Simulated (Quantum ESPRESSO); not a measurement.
# ZnS: band edges, effective masses and transport, part 4 of 5

How do electrons and holes move in ZnS? Find the band edges, their curvature and the transport coefficients against doping.

Quantum ESPRESSO 7.5; DFT PBEsol, scalar-relativistic, plane waves, GBRV ultrasoft pseudopotentials.

So far, gap on the ground-state mesh (eV): step 2 (a first look on a coarse mesh) 1.95; step 3 (relaxation) 2.10. The relaxed cell has a = 5.351 Å (conventional setting).

## (5) Band mesh and path

Transport needs the bands over the whole zone. They are solved at fixed density on 18×18×18 points, with empty bands.

File nscf.in:

```
 &control
  verbosity = 'high'
    calculation='nscf',
    prefix='x',
    outdir='./tmp',
    pseudo_dir='./pseudo',
 /
 &system
  nbnd = 21
    ibrav=0,
    nat=2,
    ntyp=2,
    ecutwfc=45.0,
    ecutrho=270.0,
    occupations='fixed',
 /
 &electrons
  diago_full_acc = .true.
  diago_thr_init = 1.0d-9
    conv_thr=1.0d-12,
    mixing_beta=0.7,
    electron_maxstep=100,
 /
ATOMIC_SPECIES
 S      32.0600  S.upf
 Zn     65.3800  Zn.upf
CELL_PARAMETERS angstrom
     0.000000000    2.675341772    2.675341772
     2.675341772    0.000000000    2.675341772
     2.675341772    2.675341772    0.000000000
ATOMIC_POSITIONS crystal
 S      0.000000000   0.000000000   0.000000000
 Zn     0.250000000   0.250000000   0.250000000
K_POINTS automatic
 18 18 18 0 0 0
```

Command:

```
OMP_NUM_THREADS=1 mpirun -n 4 pw.x -nk 4 -in nscf.in > nscf.out
```

The program printed:

```text
[banner, memory and clock lines left out]
Program PWSCF v.7.5

     Atomic positions and unit cell read from directory:
     ./tmp/x.save/

     Message from routine setup:
     using ibrav=0 with symmetry is DISCOURAGED, use correct ibrav instead

     G-vector sticks info

     bravais-lattice index     =            0
     lattice parameter (alat)  =       7.1498  a.u.
     unit-cell volume          =     258.4428 (a.u.)^3
     number of atoms/cell      =            2
     number of atomic types    =            2
     number of electrons       =        26.00
     number of Kohn-Sham states=           21
     kinetic-energy cutoff     =      45.0000  Ry
     charge density cutoff     =     270.0000  Ry
     Exchange-correlation= SLA  PW   PSX  PSC
                           (   1   4  10   8   0   0   0)

     celldm(1)=   7.149788  celldm(2)=   0.000000  celldm(3)=   0.000000
     celldm(4)=   0.000000  celldm(5)=   0.000000  celldm(6)=   0.000000

     crystal axes: (cart. coord. in units of alat)
               a(1) = (   0.000000   0.707107   0.707107 )
               a(2) = (   0.707107   0.000000   0.707107 )
               a(3) = (   0.707107   0.707107   0.000000 )

     reciprocal axes: (cart. coord. in units 2 pi/alat)
               b(1) = ( -0.707107  0.707107  0.707107 )
               b(2) = (  0.707107 -0.707107  0.707107 )
               b(3) = (  0.707107  0.707107 -0.707107 )

     PseudoPot. # 1 for S  read from file:
     ./pseudo/S.upf
     Pseudo is Ultrasoft + core correction, Zval =  6.0
     Using radial grid of  907 points,  6 beta functions with:
                l(1) =   0
                l(2) =   0
                l(3) =   1
                l(4) =   1
                l(5) =   2
                l(6) =   2
     Q(r) pseudized with  8 coefficients,  rinner =    1.300   1.300   1.300
                                                       1.300   1.300

     PseudoPot. # 2 for Zn read from file:
     ./pseudo/Zn.upf
     Pseudo is Ultrasoft, Zval = 20.0
     Using radial grid of  943 points,  6 beta functions with:
                l(1) =   0
                l(2) =   0
                l(3) =   1
                l(4) =   1
                l(5) =   2
                l(6) =   2
     Q(r) pseudized with  8 coefficients,  rinner =    1.100   1.100   1.100
                                                       1.100   1.100

     atomic species   valence    mass     pseudopotential
     S                 6.00    32.06000     S ( 1.00)
     Zn               20.00    65.38000     Zn( 1.00)

     24 Sym. Ops. (no inversion) found

   Cartesian axes

     site n.     atom                  positions (alat units)
         1        S      tau(   1) = (   0.0000000   0.0000000   0.0000000  )
         2        Zn     tau(   2) = (   0.3535534   0.3535534   0.3535534  )

   Crystallographic axes

     site n.     atom                  positions (cryst. coord.)
         1        S      tau(   1) = (  0.0000000  0.0000000  0.0000000  )
         2        Zn     tau(   2) = (  0.2500000  0.2500000  0.2500000  )

     number of k points=   195
                       cart. coord. in units 2pi/alat
        k(    1) = (   0.0000000   0.0000000   0.0000000), wk =   0.0003429
        k(    2) = (   0.0392837   0.0392837  -0.0392837), wk =   0.0027435
        k(    3) = (   0.0785674   0.0785674  -0.0785674), wk =   0.0027435
        k(    4) = (   0.1178511   0.1178511  -0.1178511), wk =   0.0027435
        k(    5) = (   0.1571348   0.1571348  -0.1571348), wk =   0.0027435
        k(    6) = (   0.1964186   0.1964186  -0.1964186), wk =   0.0027435
        [...]

                       cryst. coord.
        k(    1) = (   0.0000000   0.0000000   0.0000000), wk =   0.0003429
        k(    2) = (  -0.0000000  -0.0000000   0.0555556), wk =   0.0027435
        k(    3) = (  -0.0000000  -0.0000000   0.1111111), wk =   0.0027435
        k(    4) = (   0.0000000   0.0000000   0.1666667), wk =   0.0027435
        k(    5) = (  -0.0000000  -0.0000000   0.2222222), wk =   0.0027435
        k(    6) = (  -0.0000000  -0.0000000   0.2777778), wk =   0.0027435
        [...]

     Dense  grid:    19579 G-vectors     FFT dimensions: (  40,  40,  40)

     Smooth grid:    10489 G-vectors     FFT dimensions: (  32,  32,  32)

     Dynamical RAM for                 wfc:       0.42 MB

     Dynamical RAM for     wfc (w. buffer):       0.42 MB

     Dynamical RAM for           str. fact:       0.60 MB

     Dynamical RAM for           local pot:       0.00 MB

     Dynamical RAM for          nlocal pot:       0.72 MB

     Dynamical RAM for                qrad:       2.64 MB

     Dynamical RAM for          rho,v,vnew:       2.36 MB

     Dynamical RAM for           G-vectors:       1.20 MB

     Dynamical RAM for          h,s,v(r/c):       0.08 MB

     Dynamical RAM for          <psi|beta>:       0.01 MB

     Dynamical RAM for                 psi:       0.84 MB

     Dynamical RAM for                hpsi:       0.84 MB

     Dynamical RAM for                spsi:       0.84 MB

     Dynamical RAM for      wfcinit/wfcrot:       0.85 MB

     Dynamical RAM for           addusdens:      14.19 MB

     The potential is recalculated from file :
     ./tmp/x.save/charge-density

     Starting wfcs are   17 randomized atomic wfcs +    4 random wfcs

     Band Structure Calculation
     Davidson diagonalization with overlap

     Computing kpt #:     1  of    49 on this pool

     Computing kpt #:     2  of    49 on this pool

     Computing kpt #:     3  of    49 on this pool

     Computing kpt #:     4  of    49 on this pool

     Computing kpt #:     5  of    49 on this pool

     Computing kpt #:     6  of    49 on this pool

     Computing kpt #:     7  of    49 on this pool

     Computing kpt #:     8  of    49 on this pool

     Computing kpt #:     9  of    49 on this pool

     Computing kpt #:    10  of    49 on this pool

     Computing kpt #:    11  of    49 on this pool

     Computing kpt #:    12  of    49 on this pool

     Computing kpt #:    13  of    49 on this pool

     Computing kpt #:    14  of    49 on this pool

     Computing kpt #:    15  of    49 on this pool

     Computing kpt #:    16  of    49 on this pool

[...]
Computing kpt #:    42  of    49 on this pool

     Computing kpt #:    43  of    49 on this pool

     Computing kpt #:    44  of    49 on this pool

     Computing kpt #:    45  of    49 on this pool

     Computing kpt #:    46  of    49 on this pool

     Computing kpt #:    47  of    49 on this pool

     Computing kpt #:    48  of    49 on this pool

     Computing kpt #:    49  of    49 on this pool

     ethr =  1.00E-09,  avg # of iterations = 29.2

     End of band structure calculation

          k = 0.0000 0.0000 0.0000 (  1363 PWs)   bands (ev):

  -117.5876 -71.9167 -71.9167 -71.9167  -6.2974   0.5776   0.5776   0.5776
     1.1142   1.1142   7.0744   7.0744   7.0744   9.1695  13.3226  13.3226
    13.3226  18.6766  18.6766  18.8880  21.5269

          k = 0.0393 0.0393-0.0393 (  1327 PWs)   bands (ev):

  -117.5875 -71.9166 -71.9166 -71.9165  -6.2721   0.5765   0.5824   0.5824
     1.1137   1.1137   6.7683   7.0408   7.0408   9.4179  13.2838  13.3811
    13.3811  18.5039  18.5039  19.0979  21.2940

          k = 0.0786 0.0786-0.0786 (  1321 PWs)   bands (ev):

  -117.5875 -71.9165 -71.9165 -71.9165  -6.1980   0.5745   0.5957   0.5957
     1.1125   1.1125   6.1015   6.9470   6.9470   9.8914  13.2369  13.5383
    13.5383  18.1595  18.1595  19.5765  20.9331

          k = 0.1179 0.1179-0.1179 (  1321 PWs)   bands (ev):

  -117.5875 -71.9166 -71.9165 -71.9165  -6.0803   0.5774   0.6154   0.6154
     1.1119   1.1119   5.3210   6.8107   6.8107  10.2880  13.3333  13.7411
    13.7411  17.8794  17.8794  19.6593  21.2632

     [... levels at further points cut ...]
          k =-0.7071 0.3143-0.0000 (  1324 PWs)   bands (ev):

  -117.5875 -71.9167 -71.9167 -71.9166  -4.9477   0.6986   0.8815   1.0237
     1.0892   1.5410   2.2924   4.1392   4.2139  12.4774  13.0508  15.0378
    15.2391  19.6240  20.8068  21.8640  22.1337

     highest occupied, lowest unoccupied level (ev):     7.0744    9.1695

     XML data file, pseudopotentials, collected wavefunctions
```

It took 12 s on 4 MPI ranks of Arm Neoverse V1, shared host; peak memory 0.08 GiB.

This step gave:

* gap on the band mesh: 2.095 eV

## (6) Bands along a path

The levels are followed along a path through the zone.

A path through the symmetry points, for the eye.

bands.in, as its differences from nscf.in of step 5:

```diff
@@ -2,3 +2,3 @@
   verbosity = 'high'
-    calculation='nscf',
+    calculation='bands',
     prefix='x',
@@ -33,3 +33,12 @@
  Zn     0.250000000   0.250000000   0.250000000
-K_POINTS automatic
- 18 18 18 0 0 0
+K_POINTS crystal
+ 50
+   0.000000000  0.000000000  0.000000000 1
+  -0.062500000 -0.062500000  0.000000000 1
+  -0.125000000 -0.125000000  0.000000000 1
+  -0.187500000 -0.187500000  0.000000000 1
+  -0.250000000 -0.250000000  0.000000000 1
+  -0.312500000 -0.312500000  0.000000000 1
+  -0.375000000 -0.375000000  0.000000000 1
+  -0.437500000 -0.437500000  0.000000000 1
+      [... 42 more points cut here ...]
```

Command:

```
OMP_NUM_THREADS=1 mpirun -n 4 pw.x -nk 4 -in bands.in > bands.out
```

The program printed:

```text
[banner, memory and clock lines left out]
Program PWSCF v.7.5

     Atomic positions and unit cell read from directory:
     ./tmp/x.save/

     Message from routine setup:
     using ibrav=0 with symmetry is DISCOURAGED, use correct ibrav instead

     G-vector sticks info

     bravais-lattice index     =            0
     lattice parameter (alat)  =       7.1498  a.u.
     unit-cell volume          =     258.4428 (a.u.)^3
     number of atoms/cell      =            2
     number of atomic types    =            2
     number of electrons       =        26.00
     number of Kohn-Sham states=           21
     kinetic-energy cutoff     =      45.0000  Ry
     charge density cutoff     =     270.0000  Ry
     Exchange-correlation= SLA  PW   PSX  PSC
                           (   1   4  10   8   0   0   0)

     celldm(1)=   7.149788  celldm(2)=   0.000000  celldm(3)=   0.000000
     celldm(4)=   0.000000  celldm(5)=   0.000000  celldm(6)=   0.000000

     crystal axes: (cart. coord. in units of alat)
               a(1) = (   0.000000   0.707107   0.707107 )
               a(2) = (   0.707107   0.000000   0.707107 )
               a(3) = (   0.707107   0.707107   0.000000 )

     reciprocal axes: (cart. coord. in units 2 pi/alat)
               b(1) = ( -0.707107  0.707107  0.707107 )
               b(2) = (  0.707107 -0.707107  0.707107 )
               b(3) = (  0.707107  0.707107 -0.707107 )

     PseudoPot. # 1 for S  read from file:
     ./pseudo/S.upf
     Pseudo is Ultrasoft + core correction, Zval =  6.0
     Using radial grid of  907 points,  6 beta functions with:
                l(1) =   0
                l(2) =   0
                l(3) =   1
                l(4) =   1
                l(5) =   2
                l(6) =   2
     Q(r) pseudized with  8 coefficients,  rinner =    1.300   1.300   1.300
                                                       1.300   1.300

     PseudoPot. # 2 for Zn read from file:
     ./pseudo/Zn.upf
     Pseudo is Ultrasoft, Zval = 20.0
     Using radial grid of  943 points,  6 beta functions with:
                l(1) =   0
                l(2) =   0
                l(3) =   1
                l(4) =   1
                l(5) =   2
                l(6) =   2
     Q(r) pseudized with  8 coefficients,  rinner =    1.100   1.100   1.100
                                                       1.100   1.100

     atomic species   valence    mass     pseudopotential
     S                 6.00    32.06000     S ( 1.00)
     Zn               20.00    65.38000     Zn( 1.00)

     24 Sym. Ops. (no inversion) found

   Cartesian axes

     site n.     atom                  positions (alat units)
         1        S      tau(   1) = (   0.0000000   0.0000000   0.0000000  )
         2        Zn     tau(   2) = (   0.3535534   0.3535534   0.3535534  )

   Crystallographic axes

     site n.     atom                  positions (cryst. coord.)
         1        S      tau(   1) = (  0.0000000  0.0000000  0.0000000  )
         2        Zn     tau(   2) = (  0.2500000  0.2500000  0.2500000  )

     number of k points=    50
                       cart. coord. in units 2pi/alat
        k(    1) = (   0.0000000   0.0000000   0.0000000), wk =   0.0400000
        k(    2) = (   0.0000000   0.0000000  -0.0883883), wk =   0.0400000
        k(    3) = (   0.0000000   0.0000000  -0.1767767), wk =   0.0400000
        k(    4) = (  -0.0000000   0.0000000  -0.2651650), wk =   0.0400000
        k(    5) = (   0.0000000   0.0000000  -0.3535534), wk =   0.0400000
        k(    6) = (   0.0000000  -0.0000000  -0.4419417), wk =   0.0400000
        [...]

                       cryst. coord.
        k(    1) = (   0.0000000   0.0000000   0.0000000), wk =   0.0400000
        k(    2) = (  -0.0625000  -0.0625000   0.0000000), wk =   0.0400000
        k(    3) = (  -0.1250000  -0.1250000   0.0000000), wk =   0.0400000
        k(    4) = (  -0.1875000  -0.1875000   0.0000000), wk =   0.0400000
        k(    5) = (  -0.2500000  -0.2500000   0.0000000), wk =   0.0400000
        k(    6) = (  -0.3125000  -0.3125000   0.0000000), wk =   0.0400000
        [...]

     Dense  grid:    19579 G-vectors     FFT dimensions: (  40,  40,  40)

     Smooth grid:    10489 G-vectors     FFT dimensions: (  32,  32,  32)

     Dynamical RAM for                 wfc:       0.42 MB

     Dynamical RAM for     wfc (w. buffer):       0.42 MB

     Dynamical RAM for           str. fact:       0.60 MB

     Dynamical RAM for           local pot:       0.00 MB

     Dynamical RAM for          nlocal pot:       0.72 MB

     Dynamical RAM for                qrad:       2.64 MB

     Dynamical RAM for          rho,v,vnew:       2.36 MB

     Dynamical RAM for           G-vectors:       1.20 MB

     Dynamical RAM for          h,s,v(r/c):       0.08 MB

     Dynamical RAM for          <psi|beta>:       0.01 MB

     Dynamical RAM for                 psi:       0.84 MB

     Dynamical RAM for                hpsi:       0.84 MB

     Dynamical RAM for                spsi:       0.84 MB

     Dynamical RAM for      wfcinit/wfcrot:       0.85 MB

     Dynamical RAM for           addusdens:      14.19 MB

     The potential is recalculated from file :
     ./tmp/x.save/charge-density

     Starting wfcs are   17 randomized atomic wfcs +    4 random wfcs

     Band Structure Calculation
     Davidson diagonalization with overlap

     Computing kpt #:     1  of    13 on this pool

     Computing kpt #:     2  of    13 on this pool

     Computing kpt #:     3  of    13 on this pool

     Computing kpt #:     4  of    13 on this pool

     Computing kpt #:     5  of    13 on this pool

     Computing kpt #:     6  of    13 on this pool

     Computing kpt #:     7  of    13 on this pool

     Computing kpt #:     8  of    13 on this pool

     Computing kpt #:     9  of    13 on this pool

     Computing kpt #:    10  of    13 on this pool

     Computing kpt #:    11  of    13 on this pool

     Computing kpt #:    12  of    13 on this pool

     Computing kpt #:    13  of    13 on this pool

     ethr =  1.00E-09,  avg # of iterations = 28.1

     End of band structure calculation

          k = 0.0000 0.0000 0.0000 (  1363 PWs)   bands (ev):

  -117.5876 -71.9167 -71.9167 -71.9167  -6.2974   0.5776   0.5776   0.5776
     1.1142   1.1142   7.0744   7.0744   7.0744   9.1695  13.3226  13.3226
    13.3226  18.6766  18.6766  18.8880  21.5269

          k = 0.0000 0.0000-0.0884 (  1323 PWs)   bands (ev):

  -117.5875 -71.9166 -71.9166 -71.9165  -6.2548   0.5706   0.5882   0.5882
     1.1093   1.1173   6.7004   6.9537   6.9537   9.5809  13.1067  13.4973
    13.4973  18.0786  18.7253  19.2546  21.6805

          k = 0.0000 0.0000-0.1768 (  1315 PWs)   bands (ev):

  -117.5875 -71.9165 -71.9165 -71.9165  -6.1306   0.5517   0.6191   0.6191
     1.0957   1.1263   5.9742   6.6344   6.6344  10.3850  12.5940  13.9804
    13.9804  16.9771  18.8696  20.2178  22.1361

          k =-0.0000 0.0000-0.2652 (  1319 PWs)   bands (ev):

  -117.5875 -71.9166 -71.9165 -71.9165  -5.9361   0.5274   0.6688   0.6688
     1.0786   1.1397   5.1951   6.2068   6.2068  11.1525  11.9961  14.6877
    14.6877  16.0705  19.1032  21.5310  22.7567

     [... levels at further points cut ...]
          k = 0.0000 0.0000-0.7071 (  1298 PWs)   bands (ev):

  -117.5875 -71.9166 -71.9165 -71.9165  -4.9542   0.5101   0.9458   0.9458
     1.1967   1.3379   2.3494   4.7125   4.7125  10.2421  11.0232  18.0887
    19.1158  19.1158  20.5212  21.3897  21.3897

     XML data file, pseudopotentials, collected wavefunctions
```

It took 3.8 s on 4 MPI ranks; peak memory 0.08 GiB; 15 s of CPU time.

Electronic bands along the path, in eV, zero at the Fermi or highest occupied level of the dense run; v1 is the highest filled band, c1 the lowest empty one:

```tsv
point	v3	v2	v1	c1	c2	c3	c4
Γ	0.00	0.00	0.00	2.10	6.25	6.25	6.25
halfway	-2.64	-1.32	-1.32	4.30	4.55	8.47	8.47
X	-4.72	-2.36	-2.36	3.17	3.95	11.01	12.04
halfway	-4.74	-2.77	-2.25	3.50	4.49	10.29	11.05
U	-4.82	-3.31	-1.92	3.95	5.92	9.29	9.72
jump to K	-4.82	-3.31	-1.92	3.95	5.92	9.29	9.72
halfway	-3.20	-1.82	-0.52	4.50	6.32	6.91	7.20
Γ	0.00	0.00	0.00	2.10	6.25	6.25	6.25
halfway	-2.95	-0.50	-0.50	3.44	6.86	6.89	6.89
L	-5.56	-0.92	-0.92	3.24	6.78	6.78	8.79
halfway	-5.11	-2.48	-1.56	4.85	5.77	7.78	8.96
W	-4.78	-2.95	-2.88	5.55	6.10	7.79	8.02
halfway	-4.75	-2.67	-2.63	4.08	4.78	9.63	9.88
X	-4.72	-2.36	-2.36	3.17	3.95	11.01	12.04
```

The electronic bands as a text plot (rows in eV, shown from -5.6 to 6.2 only):

```
    6.0 |++               +      ++++++++++          ++ ++++
    5.5 |  ++            +                             ++++++
    5.0 |    +          +     ++                      ++    ++
    4.5 |     ++++     +   +++  +                    +        +
    4.0 |    +  +++++++  ++      ++                 +        + ++
    3.5 |  ++     +    ++                  +++++  ++          ++
    3.1 |          ++++            ++    ++     ++              +
    2.6 | +                          +  +
    2.1 |+                            ++
    1.6 |
    1.1 |
    0.6 |
    0.1 |**                        ******
   -0.4 | ***                   ******  *****
   -0.9 |  ***                **             ********
   -1.4 |     **           ***   ****    **         ***
   -1.9 |    *  ***      **     *          *         * *
   -2.4 |          ******     ** **                   * **    ***
   -2.9 |     **       **   **              *          *  ****
   -3.3 |       **       ***    *                       **
   -3.8 |         *           **             **
   -4.3 |          **       **                 *
   -4.8 |            *******                           **********
   -5.3 |                                       *******
         Γ           X  U|K            Γ         L        W     X
```

The path shows a direct gap of 2.10 eV (valence top at Γ, conduction bottom at Γ).

(Part 4 of 5 ends here.)

[Launcher and loader lines and one remark on files are left out of these logs.]

[Logs are printed without paths, hosts, clocks, repeated set-up lines and the standing remarks that a program may print on its own settings, such as how far it seeks lower states.]

[Hosts, paths, dates, database ids (printed as entryN), source tags and the programs' standing remarks are cut or masked in the printed files.]
